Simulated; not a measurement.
# Random alloy of the diamond Si-Ge line, x = 0.625 (64 atoms): from LDA to hybrid functionals, part 2 of 3

What does exact exchange change in random alloy of the diamond Si-Ge line, x = 0.625 (64 atoms)?

Kohn-Sham DFT, PBE, PAW (set soft_2), plane waves.

The cell: 40 Ge and 24 Si. The host structure and its lattice constant were typed by rule, without a check against the phase diagram. Only the Γ point is sampled, in a cell whose shortest periodic width is 11 Å.

So far. Step 3 (Functional HSE06): Forces differ from the reference by 24 meV/Å r.m.s., 6.5 % of their size; the pressure by -2.1 GPa and the gap by +0.70 eV. It took 7.2 min and 26 cycles; the reference's time can't be set against it, since the two runs asked for unlike analyses.

## (4) Functional r2SCAN (500 eV)

The meta-GGA r2SCAN uses the kinetic energy density as well as the density and its gradient. Besides, the cutoff goes from 420 to 500 eV.

This step: Kohn-Sham DFT, r2SCAN, PAW (set soft_2), plane waves.

Contents of input.yaml:

```yaml
crystal:
  lattice:
    - [11.30175, 0.0, 0.0]
    - [0.0, 11.30175, 0.0]
    - [0.0, 0.0, 11.30175]
  atoms:
    [... the 64 atom lines of step 2 ...]
kpoints:
  mp_grid: { grid: [1, 1, 1] }
hamiltonian:
  xc: r2scan
scf:
  occupations: { method: gaussian, width: 0.05 }
output:
  forces: true
  stress: true
  populations: true
  dos:
    method: { smearing: { sigma: 0.08 } }
    de: 0.1
    projected: { site_lists: { Ge: [Ge], Si: [Si] } }
  eigenvalues: true
```

The run is started by

```bash
$ dft run input.yaml --threads 4 --pin off --max-ram 8192MiB --backend cpu --events-out ev --progress --plain --runs-dir out
```

Log:

```text
[...]
Crystal: 64 atoms, lattice volume = 1443.567 Å³
Basis set: ecut = 500 eV, 36449 PW (Γ), exchange–correlation on 360×360×360 points (64 copies of the dense FFT grid, shifted against one another)
Bands: 394, of which v1, the nominal top of the filled ones, is band 328 counted from 1 (327 counted from 0)
Symmetry: 1 space group operations
[...]
k-points: 1
[...]
SCF iter   1: F=—  HF=-187444.022400 eV  |F-HF|=—  |Δ(HF+E_count)|=         —  Δρ=7.14e-3  dr2=5.54e-1  dr2_τ=2.19e-1  ethr=1.77e-3  ⟨swp⟩=6.0  Hψ=1392  notcnv=0  defer=31
[...]
SCF iter   7: F=—  HF=-187444.348579 eV  |F-HF|=—  |Δ(HF+E_count)|=   4.45e-6  Δρ=7.80e-6  dr2=8.96e-7  dr2_τ=1.52e-8  ethr=1.61e-9  ⟨swp⟩=2.0  Hψ=666  notcnv=0  defer=56
SCF iter   8: F=-187444.348579 eV  HF=-187444.348579 eV  |F-HF|=1.29e-8  |Δ(HF+E_count)|=   4.74e-8  Δρ=2.33e-6  dr2=9.28e-8  dr2_τ=1.29e-9  ethr=1.52e-11  ⟨swp⟩=13.0  Hψ=2456  notcnv=0
SCF 1 converged in 8 iterations: F = -187444.348579 eV  dr2 = 9.28e-8
[...]
SCF converged after 8 iterations
Free energy (F): -187444.348579 eV
[...]
Internal energy: -187444.348579 eV  (E = F + TS)
E sigma→0 (E₀):  -187444.348579 eV
Fermi energy:    7.540303 eV
[...]
Σ components = -187444.348579   (vs F -187444.348579, Δ=0.00e0)
--- Forces (eV/Å), atoms counted from 1 ---
  atom   1  Ge     0.22178117    -0.12470084     0.71547731
  atom   2  Ge    -0.07604309     0.39570528    -0.24881741
  atom   3  Ge    -0.29973760     0.51287239     0.26182288
  atom   4  Si     0.24882348    -0.40058181    -0.51526324
[...]
atom  64  Ge     0.04489330    -0.17838855    -0.35226329
  max |Σ_I F_I| component: 8.27e-6 eV/Å
--- Stress (GPa, compression-positive) ---
       -2.517537      -0.152907       0.024986
       -0.152907      -2.515887      -0.009451
        0.024986      -0.009451      -2.521597
  P = ⅓ Tr σ = -2.5183 GPa (-25.183 kbar)
--- Band table (eV) ---
[...]
--- Löwdin populations: 64 sites ---
  site symbol       q [e]
     0     Ge     13.9628
     1     Ge     13.9958
     2     Ge     14.0546
[...]
63     Ge     13.9978
  spilling = 0.002656 (of n_electrons = 656.000000)
```

Run time: 64 s. Hardware: 4 threads of Arm Neoverse V1, shared host; peak memory 4.2 GiB; 3.9 min of CPU time.

Forces differ from the reference by 28 meV/Å r.m.s., 7.6 % of their size; the pressure by -2.4 GPa and the gap by +0.27 eV. It took 64 s and 8 cycles; the reference's time can't be set against it, since the two runs asked for unlike analyses.

## (5) Functional LDA

LDA has no gradient correction and tends to overbind.

This step: Kohn-Sham DFT, LDA, PAW (set soft_2), plane waves.

Changes to input.yaml since step 4:

```diff
@@ -10,3 +10,3 @@
 hamiltonian:
-  xc: r2scan
+  xc: lda
 scf:
```

Log:

```text
[...]
Crystal: 64 atoms, lattice volume = 1443.567 Å³
Basis set: ecut = 420 eV, 28257 PW (Γ)
Bands: 394, of which v1, the nominal top of the filled ones, is band 328 counted from 1 (327 counted from 0)
Symmetry: 1 space group operations
[...]
k-points: 1
[...]
SCF iter   1: F=—  HF=-183225.305015 eV  |F-HF|=—  |Δ(HF+E_count)|=         —  Δρ=3.66e-3  dr2=2.78e-1  ethr=1.77e-3  ⟨swp⟩=6.0  Hψ=1383  notcnv=0  defer=37
[...]
SCF iter   8: F=—  HF=-183225.180294 eV  |F-HF|=—  |Δ(HF+E_count)|=   6.16e-8  Δρ=2.08e-6  dr2=4.10e-7  ethr=1.06e-10  ⟨swp⟩=2.0  Hψ=673  notcnv=0  defer=40
SCF iter   9: F=-183225.180294 eV  HF=-183225.180294 eV  |F-HF|=4.92e-9  |Δ(HF+E_count)|=   5.68e-8  Δρ=6.09e-7  dr2=8.50e-9  ethr=1.52e-11  ⟨swp⟩=11.0  Hψ=2150  notcnv=0
SCF 1 converged in 9 iterations: F = -183225.180294 eV  dr2 = 8.50e-9
[...]
SCF converged after 9 iterations
Free energy (F): -183225.180294 eV
[...]
Internal energy: -183225.180228 eV  (E = F + TS)
E sigma→0 (E₀):  -183225.180261 eV
Entropy (-TS):   -0.000066 eV (-0.001 meV/atom)
Fermi energy:    7.228879 eV
[...]
Σ components = -183225.180294   (vs F -183225.180294, Δ=0.00e0)
--- Forces (eV/Å), atoms counted from 1 ---
  atom   1  Ge     0.21304021    -0.12259336     0.66054472
  atom   2  Ge    -0.06848924     0.35436609    -0.23269773
  atom   3  Ge    -0.26540897     0.47535798     0.24263098
  atom   4  Si     0.21728843    -0.36012011    -0.47691493
[...]
atom  64  Ge     0.03575774    -0.16187946    -0.32074995
  max |Σ_I F_I| component: 4.12e-5 eV/Å
--- Stress (GPa, compression-positive) ---
       -4.363410      -0.137879       0.022379
       -0.137879      -4.364631      -0.013647
        0.022379      -0.013647      -4.379085
  P = ⅓ Tr σ = -4.3690 GPa (-43.690 kbar)
--- Band table (eV) ---
[...]
--- Löwdin populations: 64 sites ---
  site symbol       q [e]
     0     Ge     13.9660
     1     Ge     14.0010
     2     Ge     14.0618
[...]
63     Ge     14.0025
  spilling = 0.002324 (of n_electrons = 656.000000)
```

The job ended after 26 s (4 threads; peak memory 1.7 GiB; 90 s of CPU time).

Forces differ from the reference by 52 meV/Å r.m.s., 14 % of their size; the pressure by -4.3 GPa and the gap by -0.15 eV.

## (6) Functional PBE0

PBE0 mixes in a quarter of exact exchange at all ranges.

This step: Kohn-Sham DFT, PBE0, PAW (set soft_2), plane waves.

Changes to input.yaml since step 5:

```diff
@@ -10,3 +10,3 @@
 hamiltonian:
-  xc: lda
+  xc: pbe0
 scf:
```

Log:

```text
[...]
Crystal: 64 atoms, lattice volume = 1443.567 Å³
Basis set: ecut = 420 eV, 28257 PW (Γ), exchange–correlation on 160×160×160 points (8 copies of the dense FFT grid, shifted against one another)
Bands: 394, of which v1, the nominal top of the filled ones, is band 328 counted from 1 (327 counted from 0)
Symmetry: 1 space group operations
[...]
k-points: 1
[...]
SCF iter   1: F=—  HF=-187048.667858 eV  |F-HF|=—  |Δ(HF+E_count)|=         —  Δρ=1.63e-3  dr2=4.97e-2  ethr=1.77e-3  ⟨swp⟩=20.0  Hψ=1826  notcnv=1
[...]
SCF iter   7: F=—  HF=-187048.695889 eV  |F-HF|=—  |Δ(HF+E_count)|=   1.62e-5  Δρ=3.45e-5  dr2=5.26e-5  ethr=8.41e-9  ⟨swp⟩=7.0  Hψ=894  notcnv=0  defer=8
SCF iter   8: F=-187048.695886 eV  HF=-187048.695888 eV  |F-HF|=1.44e-6  |Δ(HF+E_count)|=   1.21e-6  Δρ=1.45e-5  dr2=4.25e-6  ethr=8.01e-9  ⟨swp⟩=5.0  Hψ=821  notcnv=0  defer=12
SCF 1 stopped early in 8 iterations: F = -187048.695886 eV  dr2 = 4.25e-6
[...]
Frozen-core exchange: fock
SCF iter   1: F=—  HF=-187100.233825 eV  |F-HF|=—  |Δ(HF+E_count)|=         —  Δρ=9.35e-3  dr2=4.62e-1  ethr=6.48e-9  ⟨swp⟩=19.0  Hψ=2807  notcnv=0
[...]
SCF iter   7: F=—  HF=-187100.193174 eV  |F-HF|=—  |Δ(HF+E_count)|=   1.02e-2  Δρ=2.02e-4  dr2=1.41e-3  ethr=6.48e-9  ⟨swp⟩=6.0  Hψ=1628  notcnv=0
SCF iter   8: F=-187100.192829 eV  HF=-187100.192841 eV  |F-HF|=1.20e-5  |Δ(HF+E_count)|=   3.33e-4  Δρ=2.48e-5  dr2=6.11e-5  ethr=6.48e-9  ⟨swp⟩=5.0  Hψ=1180  notcnv=0
SCF 2 stopped early in 8 iterations: F = -187100.192829 eV  dr2 = 6.11e-5
[...]
hybrid outer 1: dexx = +3.593e-1 eV, tail = 1.04e-3 eV
Frozen-core exchange: fock
SCF iter   1: F=—  HF=-187100.200682 eV  |F-HF|=—  |Δ(HF+E_count)|=         —  Δρ=7.06e-5  dr2=4.93e-5  ethr=7.94e-7  ⟨swp⟩=13.0  Hψ=1063  notcnv=0
[...]
SCF iter   7: F=—  HF=-187100.200728 eV  |F-HF|=—  |Δ(HF+E_count)|=   3.81e-8  Δρ=4.02e-7  dr2=1.48e-8  ethr=1.13e-11  ⟨swp⟩=5.0  Hψ=889  notcnv=0  defer=20
SCF iter   8: F=-187100.200728 eV  HF=-187100.200728 eV  |F-HF|=2.44e-9  |Δ(HF+E_count)|=   3.33e-8  Δρ=4.00e-7  dr2=5.12e-9  ethr=2.13e-12 (applied; sched 1.00e-12)  ⟨swp⟩=9.0  Hψ=891  notcnv=0
SCF 3 converged in 8 iterations: F = -187100.200728 eV  dr2 = 5.12e-9
[...]
Frozen-core exchange: fock
SCF iter   1: F=—  HF=-187100.200729 eV  |F-HF|=—  |Δ(HF+E_count)|=         —  Δρ=8.96e-7  dr2=1.09e-8  ethr=1.76e-10  ⟨swp⟩=20.0  Hψ=1274  notcnv=13
[...]
SCF iter   2: F=-187100.200729 eV  HF=-187100.200729 eV  |F-HF|=4.57e-9  |Δ(HF+E_count)|=   8.64e-9  Δρ=4.46e-7  dr2=5.87e-9  ethr=1.95e-12 (applied; sched 1.48e-12)  ⟨swp⟩=4.0  Hψ=1108  notcnv=0  defer=20
SCF 4 converged in 2 iterations: F = -187100.200729 eV  dr2 = 5.87e-9
[...]
Free energy (F): -187100.200729 eV
Frozen-core exchange: fock
[...]
Internal energy: -187100.200729 eV  (E = F + TS)
E sigma→0 (E₀):  -187100.200729 eV
Fermi energy:    7.544293 eV
[...]
Σ components = -187100.200729   (vs F -187100.200729, Δ=0.00e0)
--- Forces (eV/Å), atoms counted from 1 ---
  atom   1  Ge     0.22975816    -0.12909546     0.75746634
  atom   2  Ge    -0.08435778     0.40587854    -0.25535343
  atom   3  Ge    -0.31484583     0.53833060     0.26786188
  atom   4  Si     0.26562571    -0.42361338    -0.53131219
[...]
atom  64  Ge     0.04992856    -0.18492971    -0.36420509
  max |Σ_I F_I| component: 9.96e-5 eV/Å
--- Stress (GPa, compression-positive) ---
       -2.484145      -0.168416       0.024874
       -0.168416      -2.489025      -0.008947
        0.024874      -0.008947      -2.489017
  P = ⅓ Tr σ = -2.4874 GPa (-24.874 kbar)
--- Band table (eV) ---
[...]
--- Löwdin populations: 64 sites ---
  site symbol       q [e]
     0     Ge     13.9655
     1     Ge     13.9897
     2     Ge     14.0332
[...]
63     Ge     13.9921
  spilling = 0.002619 (of n_electrons = 656.000000)
```

It took 7.3 min on 4 threads; peak memory 4.4 GiB; 28 min of CPU time.

Forces differ from the reference by 26 meV/Å r.m.s., 7.0 % of their size; the pressure by -2.4 GPa and the gap by +1.4 eV. It took 7.3 min and 26 cycles; the reference's time can't be set against it, since the two runs asked for unlike analyses.

## (7) Functional PBEsol

PBEsol restores the gradient expansion of exchange for slowly varying densities and usually gives shorter bonds in solids than PBE.

This step: Kohn-Sham DFT, PBEsol, PAW (set soft_2), plane waves.

Changes to input.yaml since step 6:

```diff
@@ -10,3 +10,3 @@
 hamiltonian:
-  xc: pbe0
+  xc: pbesol
 scf:
```

Log:

```text
[...]
Crystal: 64 atoms, lattice volume = 1443.567 Å³
Basis set: ecut = 420 eV, 28257 PW (Γ), exchange–correlation on 160×160×160 points (8 copies of the dense FFT grid, shifted against one another)
Bands: 394, of which v1, the nominal top of the filled ones, is band 328 counted from 1 (327 counted from 0)
Symmetry: 1 space group operations
[...]
k-points: 1
[...]
SCF iter   1: F=—  HF=-185045.306398 eV  |F-HF|=—  |Δ(HF+E_count)|=         —  Δρ=1.40e-3  dr2=7.61e-2  ethr=1.77e-3  ⟨swp⟩=5.0  Hψ=1383  notcnv=0  defer=37
[...]
SCF iter   8: F=—  HF=-185045.259879 eV  |F-HF|=—  |Δ(HF+E_count)|=   2.10e-7  Δρ=1.87e-6  dr2=3.40e-7  ethr=1.52e-11  ⟨swp⟩=12.0  Hψ=2090  notcnv=0
SCF iter   9: F=-185045.259879 eV  HF=-185045.259879 eV  |F-HF|=1.98e-9  |Δ(HF+E_count)|=   2.07e-8  Δρ=6.80e-7  dr2=1.24e-8  ethr=1.52e-11  ⟨swp⟩=2.0  Hψ=1142  notcnv=0
SCF 1 converged in 9 iterations: F = -185045.259879 eV  dr2 = 1.24e-8
[...]
SCF converged after 9 iterations
Free energy (F): -185045.259879 eV
[...]
Internal energy: -185045.259878 eV  (E = F + TS)
E sigma→0 (E₀):  -185045.259878 eV
Entropy (-TS):   -0.000001 eV (-0.000 meV/atom)
Fermi energy:    7.424747 eV
[...]
Σ components = -185045.259879   (vs F -185045.259879, Δ=0.00e0)
--- Forces (eV/Å), atoms counted from 1 ---
  atom   1  Ge     0.21461643    -0.12346190     0.68726073
  atom   2  Ge    -0.05990093     0.36826996    -0.24853314
  atom   3  Ge    -0.28438968     0.49850046     0.25119151
  atom   4  Si     0.23428397    -0.38424007    -0.47972751
[...]
atom  64  Ge     0.05311622    -0.15645200    -0.33618987
  max |Σ_I F_I| component: 1.12e-5 eV/Å
--- Stress (GPa, compression-positive) ---
       -2.593559      -0.154072       0.023786
       -0.154072      -2.593197      -0.011553
        0.023786      -0.011553      -2.604193
  P = ⅓ Tr σ = -2.5970 GPa (-25.970 kbar)
--- Band table (eV) ---
[...]
--- Löwdin populations: 64 sites ---
  site symbol       q [e]
     0     Ge     13.9656
     1     Ge     13.9975
     2     Ge     14.0523
[...]
63     Ge     13.9991
  spilling = 0.002323 (of n_electrons = 656.000000)
```

The job ended after 23 s (4 threads; peak memory 1.8 GiB; 90 s of CPU time).

Forces differ from the reference by 32 meV/Å r.m.s., 8.7 % of their size; the pressure by -2.5 GPa and the gap by -0.076 eV.

## (8) Functional B3LYP

B3LYP mixes in a fifth of exact exchange at all ranges, with LYP correlation.

This step: Kohn-Sham DFT, B3LYP, PAW (set soft_2), plane waves.

Changes to input.yaml since step 7:

```diff
@@ -10,3 +10,3 @@
 hamiltonian:
-  xc: pbesol
+  xc: b3lyp
 scf:
```

Log:

```text
[...]
Crystal: 64 atoms, lattice volume = 1443.567 Å³
Basis set: ecut = 420 eV, 28257 PW (Γ), exchange–correlation on 160×160×160 points (8 copies of the dense FFT grid, shifted against one another)
Bands: 394, of which v1, the nominal top of the filled ones, is band 328 counted from 1 (327 counted from 0)
Symmetry: 1 space group operations
[...]
k-points: 1
[...]
SCF iter   1: F=—  HF=-187448.510031 eV  |F-HF|=—  |Δ(HF+E_count)|=         —  Δρ=5.92e-3  dr2=8.17e-1  ethr=1.77e-3  ⟨swp⟩=7.0  Hψ=1571  notcnv=0
[...]
SCF iter   4: F=—  HF=-187448.176089 eV  |F-HF|=—  |Δ(HF+E_count)|=   1.40e-1  Δρ=2.45e-4  dr2=3.83e-3  ethr=3.59e-7  ⟨swp⟩=6.0  Hψ=2161  notcnv=0  defer=17
eigensolver tolerance schedule calibrated: the retry pair's looser diagonalisation under-reported the residual by θ = 0.38 (0.21/decade); ethr = c·dr2/N_el runs at the constant in force after the calibration composes with the one it found (an armed cap, an earlier calibration), c = 2.2e-2
SCF iter   5: F=—  HF=-187448.175604 eV  |F-HF|=—  |Δ(HF+E_count)|=   4.84e-4  Δρ=1.41e-4  dr2=3.35e-4  ethr=1.28e-7  ⟨swp⟩=7.0  Hψ=945  notcnv=0  defer=10
[...]
SCF iter   8: F=-187448.175700 eV  HF=-187448.175702 eV  |F-HF|=1.61e-6  |Δ(HF+E_count)|=   3.35e-6  Δρ=1.51e-5  dr2=5.44e-6  ethr=2.90e-9  ⟨swp⟩=6.0  Hψ=899  notcnv=0  defer=10
SCF 1 stopped early in 8 iterations: F = -187448.175700 eV  dr2 = 5.44e-6
[...]
Frozen-core exchange: fock
SCF iter   1: F=—  HF=-187514.885339 eV  |F-HF|=—  |Δ(HF+E_count)|=         —  Δρ=7.75e-3  dr2=3.10e-1  ethr=8.30e-9  ⟨swp⟩=20.0  Hψ=2713  notcnv=1
[...]
SCF iter   7: F=—  HF=-187514.838433 eV  |F-HF|=—  |Δ(HF+E_count)|=   4.20e-3  Δρ=1.33e-4  dr2=3.63e-4  ethr=5.19e-9  ⟨swp⟩=8.0  Hψ=1461  notcnv=0
SCF iter   8: F=-187514.838335 eV  HF=-187514.838354 eV  |F-HF|=1.97e-5  |Δ(HF+E_count)|=   7.87e-5  Δρ=2.64e-5  dr2=3.59e-5  ethr=5.19e-9  ⟨swp⟩=4.0  Hψ=895  notcnv=0
SCF 2 stopped early in 8 iterations: F = -187514.838335 eV  dr2 = 3.59e-5
[...]
hybrid outer 1: dexx = +1.979e-1 eV, tail = 5.01e-4 eV
Frozen-core exchange: fock
SCF iter   1: F=—  HF=-187514.842760 eV  |F-HF|=—  |Δ(HF+E_count)|=         —  Δρ=4.68e-5  dr2=3.72e-5  ethr=3.82e-7  ⟨swp⟩=13.0  Hψ=1070  notcnv=0
[...]
SCF iter   7: F=—  HF=-187514.842774 eV  |F-HF|=—  |Δ(HF+E_count)|=   2.13e-8  Δρ=5.68e-7  dr2=2.42e-8  ethr=1.84e-12 (applied; sched 1.00e-12)  ⟨swp⟩=4.0  Hψ=1071  notcnv=0
SCF iter   8: F=-187514.842775 eV  HF=-187514.842775 eV  |F-HF|=4.71e-9  |Δ(HF+E_count)|=   7.00e-8  Δρ=5.84e-7  dr2=9.91e-9  ethr=1.78e-12 (applied; sched 1.00e-12)  ⟨swp⟩=9.0  Hψ=903  notcnv=0
SCF 3 converged in 8 iterations: F = -187514.842775 eV  dr2 = 9.91e-9
[...]
Frozen-core exchange: fock
SCF iter   1: F=—  HF=-187514.842775 eV  |F-HF|=—  |Δ(HF+E_count)|=         —  Δρ=8.52e-7  dr2=1.30e-8  ethr=6.47e-11  ⟨swp⟩=20.0  Hψ=1298  notcnv=15
[...]
SCF iter   2: F=-187514.842775 eV  HF=-187514.842775 eV  |F-HF|=6.96e-9  |Δ(HF+E_count)|=   2.30e-9  Δρ=4.33e-7  dr2=8.82e-9  ethr=1.78e-12 (applied; sched 1.00e-12)  ⟨swp⟩=6.0  Hψ=865  notcnv=0
SCF 4 converged in 2 iterations: F = -187514.842775 eV  dr2 = 8.82e-9
[...]
Free energy (F): -187514.842775 eV
Frozen-core exchange: fock
[...]
Internal energy: -187514.842775 eV  (E = F + TS)
E sigma→0 (E₀):  -187514.842775 eV
Fermi energy:    7.748058 eV
[...]
Σ components = -187514.842775   (vs F -187514.842775, Δ=0.00e0)
--- Forces (eV/Å), atoms counted from 1 ---
  atom   1  Ge     0.22629267    -0.12856432     0.75338618
  atom   2  Ge    -0.06478990     0.43431403    -0.27333293
  atom   3  Ge    -0.33564705     0.55801007     0.28849200
  atom   4  Si     0.29002949    -0.44656355    -0.50494807
[...]
atom  64  Ge     0.07000844    -0.16415570    -0.39012856
  max |Σ_I F_I| component: 1.88e-4 eV/Å
--- Stress (GPa, compression-positive) ---
        0.414429      -0.166094       0.024847
       -0.166094       0.417718      -0.014964
        0.024847      -0.014964       0.418051
  P = ⅓ Tr σ = 0.4167 GPa (4.167 kbar)
--- Band table (eV) ---
[...]
--- Löwdin populations: 64 sites ---
  site symbol       q [e]
     0     Ge     13.9646
     1     Ge     13.9919
     2     Ge     14.0411
[...]
63     Ge     13.9948
  spilling = 0.002829 (of n_electrons = 656.000000)
```

It took 7.2 min on 4 threads; peak memory 4.3 GiB; 28 min of CPU time.

Forces differ from the reference by 22 meV/Å r.m.s., 5.8 % of their size; the pressure by +0.53 GPa and the gap by +1.1 eV. It took 7.2 min and 26 cycles; the reference's time can't be set against it, since the two runs asked for unlike analyses.

## (9) Another setting: basis.ecutwfc = "600 eV" and scf.convergence.dr2_threshold = 1e-09

Changed here: basis.ecutwfc = "600 eV" and scf.convergence.dr2_threshold = 1e-09.

This step: Kohn-Sham DFT, PBE, PAW (set soft_2), plane waves.

Changes to input.yaml since step 8:

```diff
@@ -10,5 +10,6 @@
 hamiltonian:
-  xc: b3lyp
+  xc: pbe
 scf:
   occupations: { method: gaussian, width: 0.05 }
+  convergence: { dr2_threshold: 1.0e-09 }
 output:
@@ -22 +23,3 @@
   eigenvalues: true
+basis:
+  ecutwfc: "600 eV"
```

Log:

```text
[...]
Crystal: 64 atoms, lattice volume = 1443.567 Å³
Basis set: ecut = 600 eV, 48297 PW (Γ), exchange–correlation on 192×192×192 points (8 copies of the dense FFT grid, shifted against one another)
Bands: 394, of which v1, the nominal top of the filled ones, is band 328 counted from 1 (327 counted from 0)
Symmetry: 1 space group operations
[...]
k-points: 1
[...]
SCF iter   1: F=—  HF=-187048.786017 eV  |F-HF|=—  |Δ(HF+E_count)|=         —  Δρ=2.11e-3  dr2=6.88e-2  ethr=1.77e-3  ⟨swp⟩=6.0  Hψ=1481  notcnv=0  defer=6
[...]
SCF iter  10: F=—  HF=-187048.758035 eV  |F-HF|=—  |Δ(HF+E_count)|=   1.72e-8  Δρ=3.87e-7  dr2=3.45e-9  ethr=8.95e-12  ⟨swp⟩=2.0  Hψ=667  notcnv=0  defer=34
SCF iter  11: F=-187048.758035 eV  HF=-187048.758035 eV  |F-HF|=1.05e-9  |Δ(HF+E_count)|=   3.55e-9  Δρ=1.67e-7  dr2=2.88e-10  ethr=1.00e-12  ⟨swp⟩=12.0  Hψ=2035  notcnv=0
SCF 1 converged in 11 iterations: F = -187048.758035 eV  dr2 = 2.88e-10
[...]
SCF converged after 11 iterations
Free energy (F): -187048.758035 eV
[...]
Internal energy: -187048.758035 eV  (E = F + TS)
E sigma→0 (E₀):  -187048.758035 eV
Fermi energy:    7.563370 eV
[...]
Σ components = -187048.758035   (vs F -187048.758035, Δ=0.00e0)
--- Forces (eV/Å), atoms counted from 1 ---
  atom   1  Ge     0.21540742    -0.12479853     0.71421576
  atom   2  Ge    -0.04134471     0.40261374    -0.27354622
  atom   3  Ge    -0.31812709     0.53506159     0.27622128
  atom   4  Si     0.26863503    -0.42466099    -0.46582849
[...]
atom  64  Ge     0.08333827    -0.13832662    -0.36756995
  max |Σ_I F_I| component: 9.63e-7 eV/Å
--- Stress (GPa, compression-positive) ---
       -0.111938      -0.166917       0.025035
       -0.166917      -0.110329      -0.013817
        0.025035      -0.013817      -0.114679
  P = ⅓ Tr σ = -0.1123 GPa (-1.123 kbar)
--- Band table (eV) ---
[...]
--- Löwdin populations: 64 sites ---
  site symbol       q [e]
     0     Ge     13.9651
     1     Ge     13.9924
     2     Ge     14.0391
[...]
63     Ge     13.9943
  spilling = 0.002452 (of n_electrons = 656.000000)
```

Elapsed: 43 s, on 4 threads; peak memory 2.9 GiB.

Forces differ from the reference by 0.047 meV/Å r.m.s., 0.013 % of their size; the energy by -0.80 meV/atom. It took 43 s and 11 cycles; the reference's time can't be set against it, since the two runs asked for unlike analyses.

(Continued in part 3 of 3.)

[Logs are printed without paths, hosts, clocks, repeated set-up lines and the standing remarks that a program may print on its own settings, such as how far it seeks lower states.]

[Hosts, paths, dates, database ids (printed as entryN), source tags and the programs' standing remarks are cut or masked in the printed files.]
